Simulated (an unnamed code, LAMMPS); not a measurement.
# What went wrong? glassy 81SiO2-7Na2O-7CaO-4ZnO (mol %) (78 atoms)

Program: the unnamed code. The cell: 22 Si, 4 Na, 2 Ca, 1 Zn and 49 O.

Input file input.yaml:

```yaml
crystal:
  lattice:
    - [10.2339, 0.0, 0.0]
    - [0.0, 10.2339, 0.0]
    - [0.0, 0.0, 10.2339]
  atoms:
    - { symbol: Si, position: [0.77929, 0.22576, 0.93023] }
    - { symbol: Si, position: [0.01522, 0.01677, 0.88672] }
    - { symbol: Si, position: [0.21557, 0.22852, 0.78007] }
    - { symbol: Si, position: [0.73802, 0.61695, 0.60685] }
    - { symbol: Si, position: [0.78502, 0.54416, 0.31497] }
    - { symbol: Si, position: [0.39474, 0.39854, 0.09003] }
    - { symbol: Si, position: [0.6613, 0.09173, 0.57085] }
    - { symbol: Si, position: [0.34038, 0.90605, 0.47982] }
    - { symbol: Si, position: [0.82527, 0.34295, 0.67707] }
    - { symbol: Si, position: [0.16846, 0.83525, 0.05488] }
    - { symbol: Si, position: [0.46707, 0.5114, 0.34023] }
    - { symbol: Si, position: [0.94856, 0.82225, 0.67484] }
    - { symbol: Si, position: [0.11219, 0.37817, 0.53383] }
    - { symbol: Si, position: [0.77626, 0.02316, 0.28048] }
    - { symbol: Si, position: [0.40833, 0.80176, 0.23833] }
    - { symbol: Si, position: [0.13108, 0.68146, 0.48198] }
    - { symbol: Si, position: [0.89357, 0.29477, 0.19939] }
    - { symbol: Si, position: [0.5579, 0.82963, 0.68146] }
    [... 54 atom lines left out ...]
    - { symbol: O, position: [0.68294, 0.01038, 0.16198] }
    - { symbol: O, position: [0.76156, 0.21092, 0.62335] }
    - { symbol: O, position: [0.36114, 0.17164, 0.81948] }
    - { symbol: O, position: [0.83107, 0.3323, 0.82701] }
    - { symbol: O, position: [0.23767, 0.432, 0.08083] }
    - { symbol: O, position: [0.86954, 0.41199, 0.28919] }
kpoints:
  mp_grid: { grid: [1, 1, 1] }
hamiltonian:
  xc: pbe
  hubbard: { sites: [{ species: Ca, l: p, u_eff: -5.0 }] }
scf:
  occupations: { method: gaussian, width: 0.05 }
  max_iter: 60
output:
  forces: true
```

Started as:

```
> dft run input.yaml --threads 4 --pin off --max-ram 8192MiB --backend cpu --events-out ev --progress --plain --runs-dir out
```

Numbers of over 12 decimals in the logs are rounded to 6 here.

The log of the run:

```text
Si: projections on atomic orbitals take those of the free atom [Ne] 3s2 3p2, of charge +0.00 (hamiltonian.pseudopotentials.projection_atoms); the dataset's partial waves leave at most 6.1e-8 of an orbital's norm unspanned inside its sphere
Na: projections on atomic orbitals take those of the free atom [He] 2s2 2p6 3s1, of charge +0.00 (hamiltonian.pseudopotentials.projection_atoms); the dataset's partial waves leave at most 1.8e-8 of an orbital's norm unspanned inside its sphere
Ca: projections on atomic orbitals take those of the free atom [Ne] 3s2 3p6 4s2, of charge +0.00 (hamiltonian.pseudopotentials.projection_atoms); the dataset's partial waves leave at most 2.9e-7 of an orbital's norm unspanned inside its sphere
Ca: the file doesn't list 4p, so it is added from the neutral free atom; the dataset's partial waves leave at most 9.7e-4 of an orbital's norm unspanned inside its sphere
Zn: projections on atomic orbitals take those of the free atom [Ar] 3d10 4s2, of charge +0.00 (hamiltonian.pseudopotentials.projection_atoms); the dataset's partial waves leave at most 6.8e-7 of an orbital's norm unspanned inside its sphere
O: projections on atomic orbitals take those of the free atom [He] 2s2 2p4, of charge +0.00 (hamiltonian.pseudopotentials.projection_atoms); the dataset's partial waves leave at most 1.9e-8 of an orbital's norm unspanned inside its sphere
Engine: dft, aarch64-unknown-linux-gnu
Pseudopotentials: kind: paw
Pseudopotential: Si, paw, valence charge 4, recommended cutoff 420 eV (normal), Si.paw
Pseudopotential: Na, paw, valence charge 9, recommended cutoff 420 eV (normal), Na.paw
Pseudopotential: Ca, paw, valence charge 10, recommended cutoff 420 eV (normal), Ca.paw
Pseudopotential: Zn, paw, valence charge 12, recommended cutoff 420 eV (normal), Zn.paw
Pseudopotential: O, paw, valence charge 6, recommended cutoff 420 eV (normal), O.paw
[... 5 lines on functional and potentials left out ...]
Crystal: 78 atoms, lattice volume = 1071.824 Å³
Basis set: ecut = 420 eV, 20863 PW (Γ), exchange–correlation on 144×144×144 points (8 copies of the dense FFT grid, shifted against one another)
Bands: 303, of which v1, the nominal top of the filled ones, is band 225 counted from 1 (224 counted from 0)
Symmetry: 1 space group operations
Space group: P1 (ITA 1), of the structure as read, at distance tolerance 1.0e-4 Å
k-points: 1
[... 11 lines on functional and potentials left out ...]
Initial density: superposition of atomic densities (chi_scale 0.1, normalization cell, long waves of neutral atoms under a Hubbard term (reshape's long-wave potential 0.96 eV rms, cloud 2.42 Å wide))
Initial wavefunctions: pseudopotential atomic-orbital guess
Functional: x = pbe(κ = 0.804, μ = 0.219515), c = pbe(β = 0.066725)
SCF iter   1: F=—  HF=-54815.653887 eV  |F-HF|=—  |Δ(HF+E_count)|=         —  Δρ=1.13e-1  dr2=1.38e2  ethr=3.10e-3  ⟨swp⟩=9.0  Hψ=1461  notcnv=0  defer=58
preconditioner: auto → Resta (q_TF=auto, 2.361 Å⁻¹)  ε∞=3.0  [insulator: Δε(μ)=3.141 eV  Ē_g=15.963 eV  σ=0.050 eV  W_gap=1.00  n_scr=250 (ndim 8)  ℏωp=22.7 eV  f_vac=0.073  D(μ)=0.00/eV (n_scr^D=0)  ε∞_Penn≈3.0]
SCF iter   2: F=—  HF=-54774.316843 eV  |F-HF|=—  |Δ(HF+E_count)|=    4.13e1  Δρ=4.27e-2  dr2=1.53e1  ethr=3.10e-3  ⟨swp⟩=3.0  Hψ=586  notcnv=0  defer=72
SCF iter   3: F=—  HF=-54770.781836 eV  |F-HF|=—  |Δ(HF+E_count)|=    3.54e0  Δρ=1.89e-2  dr2=4.22e0  ethr=3.10e-3  ⟨swp⟩=3.0  Hψ=485  notcnv=0  defer=72
SCF iter   4: F=—  HF=-54770.088007 eV  |F-HF|=—  |Δ(HF+E_count)|=   6.94e-1  Δρ=7.52e-3  dr2=4.90e-1  ethr=9.38e-4  ⟨swp⟩=4.0  Hψ=749  notcnv=0  defer=74
SCF iter   5: F=—  HF=-54770.038125 eV  |F-HF|=—  |Δ(HF+E_count)|=   4.99e-2  Δρ=2.53e-3  dr2=7.70e-2  ethr=1.09e-4  ⟨swp⟩=2.0  Hψ=510  notcnv=0  defer=74
SCF iter   6: F=—  HF=-54770.050395 eV  |F-HF|=—  |Δ(HF+E_count)|=   1.23e-2  Δρ=1.13e-3  dr2=1.51e-2  ethr=1.71e-5  ⟨swp⟩=2.0  Hψ=389  notcnv=0  defer=74
SCF iter   7: F=—  HF=-54770.059293 eV  |F-HF|=—  |Δ(HF+E_count)|=   8.90e-3  Δρ=6.53e-4  dr2=3.96e-3  ethr=3.36e-6  ⟨swp⟩=2.0  Hψ=511  notcnv=0  defer=74
SCF iter   8: F=—  HF=-54770.060279 eV  |F-HF|=—  |Δ(HF+E_count)|=   9.86e-4  Δρ=1.55e-4  dr2=3.44e-4  ethr=8.81e-7  ⟨swp⟩=2.0  Hψ=398  notcnv=0  defer=74
SCF iter   9: F=—  HF=-54770.060890 eV  |F-HF|=—  |Δ(HF+E_count)|=   6.11e-4  Δρ=1.13e-4  dr2=1.17e-4  ethr=7.63e-8  ⟨swp⟩=2.0  Hψ=446  notcnv=0  defer=74
SCF iter  10: F=—  HF=-54770.060902 eV  |F-HF|=—  |Δ(HF+E_count)|=   1.20e-5  Δρ=3.50e-5  dr2=1.34e-5  ethr=2.60e-8  ⟨swp⟩=2.0  Hψ=415  notcnv=0  defer=74
SCF iter  11: F=—  HF=-54770.062346 eV  |F-HF|=—  |Δ(HF+E_count)|=   1.44e-3  Δρ=1.32e-5  dr2=2.41e-6  ethr=2.99e-9  ⟨swp⟩=2.0  Hψ=448  notcnv=0  defer=74
SCF iter  12: F=—  HF=-54770.062349 eV  |F-HF|=—  |Δ(HF+E_count)|=   3.28e-6  Δρ=1.03e-5  dr2=9.71e-7  ethr=5.36e-10  ⟨swp⟩=2.0  Hψ=435  notcnv=0  defer=74
SCF iter  13: F=-54770.062349 eV  HF=-54770.062349 eV  |F-HF|=1.62e-8  |Δ(HF+E_count)|=   1.95e-7  Δρ=2.21e-6  dr2=5.08e-8  ethr=2.22e-11  ⟨swp⟩=3.0  Hψ=1064  notcnv=0
SCF 1 converged in 13 iterations: F = -54770.062349 eV  dr2 = 5.08e-8
[...]
SCF converged after 13 iterations
Free energy (F): -54770.062349 eV
Harris-Foulkes:  -54770.062349 eV  (|F-HF|=1.62e-8)
Internal energy: -54770.062349 eV  (E = F + TS)
E sigma→0 (E₀):  -54770.062349 eV
Fermi energy:    5.595266 eV
--- Per-component energies (eV) ---
  E_band       = -2823.427399
  E_kinetic    = 10926.013941
  E_local      = -35236.118700  (includes V_loc(G=0)·N_el)
  E_nonlocal   = 4100.001417
  E_hartree    = 13122.133254
  E_xc         = -5441.104438
  E_vxc        = -6295.526389  (∫ρ·V_xc dr)
  E_hubbard    = -3.155286  (on-site DFT+U / exact-exchange correction)
  E_vhub       = -2.718599  (the Hubbard potential's part of the band-sum identity)
  E_paw        = -23682.393270  (= ΣΔE_a)
  E_vpaw       = -2559.477848  (= ΣTr[D̂ρ^β])
  E_aug_tail   = 0.125102  (compensation charges beyond the density's cutoff)
  E_ewald      = -18555.564369
  E_smearing   = -0.000000  (= −TS)
  E_closure    = -0.000000  (closes the sum)
  Σ components = -54770.062349   (vs F -54770.062349, Δ=0.00e0)
--- Forces (eV/Å), atoms counted from 1 ---
  atom   1  Si     0.29129284     0.87425817     2.45709575
  atom   2  Si    -0.44353542     3.88820219     1.00857029
  atom   3  Si    -2.02654305    -1.49977405     4.34965332
  atom   4  Si     4.20925268     2.30348101    -2.81456272
  atom   5  Si    -2.75867737    -1.72193533     0.56823909
  atom   6  Si    -2.54907312    -0.35882957    -0.65496950
  atom   7  Si    -1.01212542     0.53222764    -0.95439513
  atom   8  Si    -0.07494875    -1.67817482    -1.07212987
  atom   9  Si     1.33022711    -0.55173135    -1.90574989
  atom  10  Si    -1.09604420    -0.15406253    -0.02534011
  atom  11  Si     3.18942765    -0.79470477    -0.53418883
  atom  12  Si    -0.25509200     1.80687417    -2.66640177
  atom  13  Si    -2.90034462    -0.86639824     2.80142607
  atom  14  Si     1.01739420    -1.25187744     1.59499054
[...]
atom  77  O      1.05757630     0.56274875     1.73468037
  atom  78  O     -0.45878472     1.79890141     2.49427554
  max |Σ_I F_I| component: 3.36e-5 eV/Å
Occupation matrices written to <dir>
```

It took 14 s on 4 threads of Arm Neoverse V1, shared host; peak memory 1.4 GiB; 51 s of CPU time.

Against a sound run (Kohn-Sham DFT, PBE, PAW (set soft_2), plane waves):

* r.m.s. difference of force components: 28.47 meV/Å
* longest difference of force vectors: 169 meV/Å
* force difference over r.m.s. force: 1.901 %

Q: Name the fault and the fix.

A negative U: hamiltonian.hubbard = {"sites": [{"species": "Ca", "l": "p", "u_eff": -5.0}]}.

The fix is to take out hamiltonian.hubbard.

The run converged all the same, so the exit status doesn't show the fault.

[Logs are printed without paths, hosts, clocks, repeated set-up lines and the standing remarks that a program may print on its own settings, such as how far it seeks lower states.]

[Hosts, paths, dates, database ids (printed as entryN), source tags and the programs' standing remarks are cut or masked in the printed files.]
